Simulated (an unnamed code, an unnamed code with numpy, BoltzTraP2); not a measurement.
# Strain and the band edges of LuSb (invented, started as zincblende), part 2 of 2

What does a small strain do to the gap and valleys of LuSb (invented, started as zincblende)? The cell was relaxed beforehand at this level; its volume lies 30.1 % under that of the starting entry.

unnamed code; DFT PBEsol, scalar-relativistic, plane waves, PAW.

So far. Step 6 (Strained cell: along z, +0.5 %): At this level the gap is 1.44 eV on the k-mesh of the self-consistent run, which can miss the band edges. Step 7 (Strained cell: along z, -0.5 %): The run ends at a pressure of 0.21 GPa.

### Step 8. Strained cell: shear along [111], +0.5 %

A shear along [111] gives the trigonal potential and C44. The ions follow it, since the sublattices can shift against each other.

The cell differs from the one that the last finished run ended in (a 4.757 → 4.793 Å, b 4.757 → 4.793 Å, c 4.769 → 4.793 Å, α 59.9 → 59.3°, β 59.9 → 59.3°, γ 60.2 → 59.3°).

File input.yaml:

```yaml
crystal:
  lattice:
    - [0.0337197777, 3.388837661, 3.388837661]
    - [3.388837661, 0.0337197777, 3.388837661]
    - [3.388837661, 3.388837661, 0.0337197777]
  atoms:
    - { symbol: Lu, position: [0.0, 0.0, 0.0] }
    - { symbol: Sb, position: [0.75, 0.75, 0.75] }
kpoints:
  mp_grid: { grid: [6, 6, 6] }
hamiltonian:
  xc: pbesol
scf:
  occupations: { method: gaussian, width: 0.01 }
  n_extra_bands: 7
output:
  forces: true
  stress: true
  eigenvalues: true
  eigenstates:
    kpoints:
      - [0.0, 0.5, 0.5]
      - [0.5, 0.0, 0.5]
      - [0.5, 0.5, 0.0]
      - [0.0, 0.5, 0.5]
      - [0.5, 0.0, 0.5]
      - [0.5, 0.5, 0.0]
  write_potential: true
  volumetric_format: npy
relax:
  adjacent_minimum: "off"
  f_tol: 0.002
  max_steps: 30
```

On the command line:

```bash
$ dft run input.yaml --threads 2 --pin off --max-ram 5120MiB --backend cpu --events-out ev --progress --plain --runs-dir out
```

Numbers of over 12 decimals in the logs are rounded to 6 here.

Log:

```text
[...]
k-point 31: bands = [... 16 lower, 2.3901, 4.6665, 6.7125, 6.7125, 9.6872, 10.3115, 10.3115, 11.6369, ... 3 higher]
--- Relaxed structure (4 steps of the walk, 3 accepted, 0 SCFs on fresh bases) ---
  F+E_penalty+E_count = -21020.42448496 eV   max|allowed force component| = 9.309e-5 eV/Å
  atoms:
    - { symbol: Lu, position: [-0.00111625, -0.00111625, -0.00111625] }
    - { symbol: Sb, position: [0.751116, 0.751116, 0.751116] }
[key lines of the parts left out:]
SCF converged after 5 iterations
Free energy (F): -21020.424485 eV
Fermi energy:    7.622528 eV
P = ⅓ Tr σ = -0.0073 GPa (-0.073 kbar)
```

Elapsed: 21 s, on 2 threads of Arm Neoverse V2, shared host; peak memory 0.42 GiB; 41 s of CPU time.

From the run's Fermi level; bands 1 to 20 are filled. Levels at the listed points:

```tsv
k1	k2	k3	band 18 (eV)	band 19 (eV)	band 20 (eV)	band 21 (eV)	band 22 (eV)	band 23 (eV)
0	0.5	0.5	-3.064	-0.7768	-0.7077	0.7077	1.7	3.157
0.5	0	0.5	-3.064	-0.7768	-0.7077	0.7077	1.7	3.157
0.5	0.5	0	-3.064	-0.7768	-0.7077	0.7077	1.7	3.157
0	0.5	0.5	-3.064	-0.7768	-0.7077	0.7077	1.7	3.157
0.5	0	0.5	-3.064	-0.7768	-0.7077	0.7077	1.7	3.157
0.5	0.5	0	-3.064	-0.7768	-0.7077	0.7077	1.7	3.157
```

The relaxation ends 1.0 meV an atom lower, with a largest force component of 9.3e-5 eV/Å.

### Step 9. Strained cell: shear along [111], -0.5 %

The same strain reversed: the difference of the two runs gives the linear term.

The cell differs from the one that the last finished run ended in (a 4.793 → 4.745 Å, b 4.793 → 4.745 Å, c 4.793 → 4.745 Å, α 59.3 → 60.7°, β 59.3 → 60.7°, γ 59.3 → 60.7°).

input.yaml: that of step 8 with these lines changed.

```diff
@@ -2,5 +2,5 @@
   lattice:
-    - [0.0337197777, 3.388837661, 3.388837661]
-    - [3.388837661, 0.0337197777, 3.388837661]
-    - [3.388837661, 3.388837661, 0.0337197777]
+    - [-0.0337197777, 3.3551178833, 3.3551178833]
+    - [3.3551178833, -0.0337197777, 3.3551178833]
+    - [3.3551178833, 3.3551178833, -0.0337197777]
   atoms:
```

Log:

```text
[...]
Crystal: 2 atoms, lattice volume = 76.675 Å³
Basis set: ecut = 420 eV, 1465 PW (Γ), exchange–correlation on 64×64×64 points (8 copies of the dense FFT grid, shifted against one another)
Bands: 27, of which v1, the nominal top of the filled ones, is band 20 counted from 1 (19 counted from 0)
Symmetry: 6 space group operations
[...]
k-point 31: bands = [... 16 lower, 2.3931, 4.7510, 6.6254, 6.6254, 9.7004, 10.3329, 10.3329, 11.6248, ... 3 higher]
--- Relaxed structure (4 steps of the walk, 4 accepted, 0 SCFs on fresh bases) ---
  F+E_penalty+E_count = -21020.42451731 eV   max|allowed force component| = 3.214e-4 eV/Å
  atoms:
    - { symbol: Lu, position: [0.0011669, 0.0011669, 0.0011669] }
    - { symbol: Sb, position: [0.748833, 0.748833, 0.748833] }
[key lines of the parts left out:]
SCF converged after 4 iterations
Free energy (F): -21020.424517 eV
Fermi energy:    7.622093 eV
P = ⅓ Tr σ = -0.0076 GPa (-0.076 kbar)
```

Elapsed: 20 s, on 2 threads; peak memory 0.41 GiB.

From the run's Fermi level; bands 1 to 20 are filled. Levels at the listed points:

```tsv
k1	k2	k3	band 18 (eV)	band 19 (eV)	band 20 (eV)	band 21 (eV)	band 22 (eV)	band 23 (eV)
0	0.5	0.5	-3.064	-0.7755	-0.7082	0.7082	1.701	3.156
0.5	0	0.5	-3.064	-0.7755	-0.7082	0.7082	1.701	3.156
0.5	0.5	0	-3.064	-0.7755	-0.7082	0.7082	1.701	3.156
0	0.5	0.5	-3.064	-0.7755	-0.7082	0.7082	1.701	3.156
0.5	0	0.5	-3.064	-0.7755	-0.7082	0.7082	1.701	3.156
0.5	0.5	0	-3.064	-0.7755	-0.7082	0.7082	1.701	3.156
```

The relaxation ends 1.1 meV an atom lower, with a largest force component of 3.2e-4 eV/Å.

### Step 10. Deformation potentials

Levels of different cells share no zero. Differences between bands need none; single edges are taken against the potential at the nuclei and a deep semicore band.

This step: DFT PBEsol, scalar-relativistic, plane waves, PAW (unnamed code with numpy post-processing).

This step gave:

```yaml
bulk_modulus: 42.2 GPa
conduction_volume_potential: 4.088 eV, from the deepest semicore band
valence_volume_potential: 2.704 eV, from the deepest semicore band
c11: 44.6 GPa
c12: 40.9 GPa
c44: 6.3 GPa
u_of_the_x_valleys: -1.731 eV, Herring-Vogt Xi_u of that conduction valley
volume_deformation_potential_of_the_gap: 1.385 eV, dE_gap/dlnV
pressure_coefficient_of_the_gap: -32.8 meV/GPa
```

Central differences at +-0.005; hydro per unit volume strain; trig: xy = yz = xz; mean over a degenerate set; potential at the nuclei: smooth potential under a Gaussian of 0.2 Å, mean over atoms; neither reference gives absolute potentials. Deformation, by row:

```tsv
strain	band	point	kx (Å⁻¹)	ky (Å⁻¹)	kz (Å⁻¹)	dE/d(strain), from the electrostatic potential at the nuclei (eV)	the same from the deepest semicore band (eV)	lowest branch less the mean (eV)	highest branch less the mean (eV)
hydro	conduction	X	-0.932	0	0	2.718	4.088	-	-
hydro	valence	X	-0.932	0	0	1.333	2.704	0	0
zz	conduction	X	-0.932	0	0	3.315	4.671	-	-
zz	conduction	X	0	0	-0.932	1.584	2.94	-	-
zz	valence	X	-0.932	0	0	0.007	1.363	-0.608	0.608
zz	valence	X	0	0	-0.932	4.035	5.39	0	0
trig	conduction	X	-0.932	0	0	-0.005	-0.004	-	-
trig	valence	X	-0.932	0	0	0.005	0.005	-6.817	6.817
```

One per cent more volume, by uniform scaling, moves the gap of 1.45 eV by +14 meV.

### Step 11. What came out

- bulk modulus: 42.2 GPa
- conduction volume potential: 4.088 eV, from the deepest semicore band
- valence volume potential: 2.704 eV, from the deepest semicore band
- C11: 44.6 GPa
- C12: 40.9 GPa
- C44: 6.3 GPa
- Ξu of the X valleys: -1.731 eV, Herring-Vogt Xi_u of that conduction valley
- volume deformation potential of the gap: 1.385 eV, dE_gap/dlnV
- pressure coefficient of the gap: -32.8 meV/GPa

In words: The gap changes by 1.39 eV per unit of uniform volume strain, and by -33 meV per GPa of hydrostatic pressure. Uniform shrinking of the cell narrows the gap. A stretch along a cube axis splits the equivalent conduction valleys, which repopulates them and changes the conductivity mass. Differences between bands need no reference. Shifts of a single edge depend on the reference, and neither one used here is absolute. Spin–orbit coupling is left out, which can shift and split bands of the heavier elements. The structure was built on a prototype and is not known to exist; its stability against other structures was not tested.

[Launcher and loader lines and one remark on files are left out of these logs.]

[Logs are printed without paths, hosts, clocks, repeated set-up lines and the standing remarks that a program may print on its own settings, such as how far it seeks lower states.]

[Hosts, paths, dates, database ids (printed as entryN), source tags and the programs' standing remarks are cut or masked in the printed files.]
